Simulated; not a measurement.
### Current across vacuum gaps: Al(111) / 3.5 Å vacuum / Al(111) and others

The cell holds 22 atoms: 22 Al. Cell: a = 2.862 Å, b = 2.862 Å, c = 64.242 Å, α = 90.0°, β = 90.0°, γ = 120.0°. It derives from Al. Regions: left lead, 11 atoms (11 Al); right lead, 11 atoms (11 Al). Vacuum lies along c.

* method: plane-wave DFT, PBEsol, PAW files; density and current solved under bias between two reservoirs (Landauer), atoms on ideal sites
* program: unnamed code
* settings of one run: cutoff 420 eV, 8×8×1 k-mesh, Fermi-Dirac occupations, smearing width 0.1 eV, left face Al(111), right face Al(111), gap width 3.5 A, plane to plane
* cost: 4 runs, 4.9 min in all on 8 threads of Arm Neoverse V2, shared host (the runs of this entry)
* notes: The program’s warnings: xc potential rough in thin density. On every other k-point the current at 4.5 Å differs by up to 3.3 % (at 0.25 V), a sign, though no proof, that the mesh serves.
* I/V at 0.25 V, gap 3.5 Å: 0.6145 G0 per cell
* I/V at 0.25 V, gap 4.5 Å: 0.1744 G0 per cell
* I/V at 0.25 V, gap 5.5 Å: 0.03276 G0 per cell
* I/V at 0.25 V, gap 6.5 Å: 0.004514 G0 per cell
* decay constant β over all gaps: 1.64 Å⁻¹
* decay constant β between the two widest gaps: 1.98 Å⁻¹
* apparent barrier ħ²β²/8m from the widest gaps: 3.74 eV

Between the two widest gaps the current (at 0.25 V) falls by a factor of 7.3 per ångström (β = 2.0 Å⁻¹), an apparent barrier of 3.7 eV. The gaps are counted from plane to plane of nuclei.

[Hosts, paths, dates, database ids (printed as entryN), source tags and the programs' standing remarks are cut or masked in the printed files.]
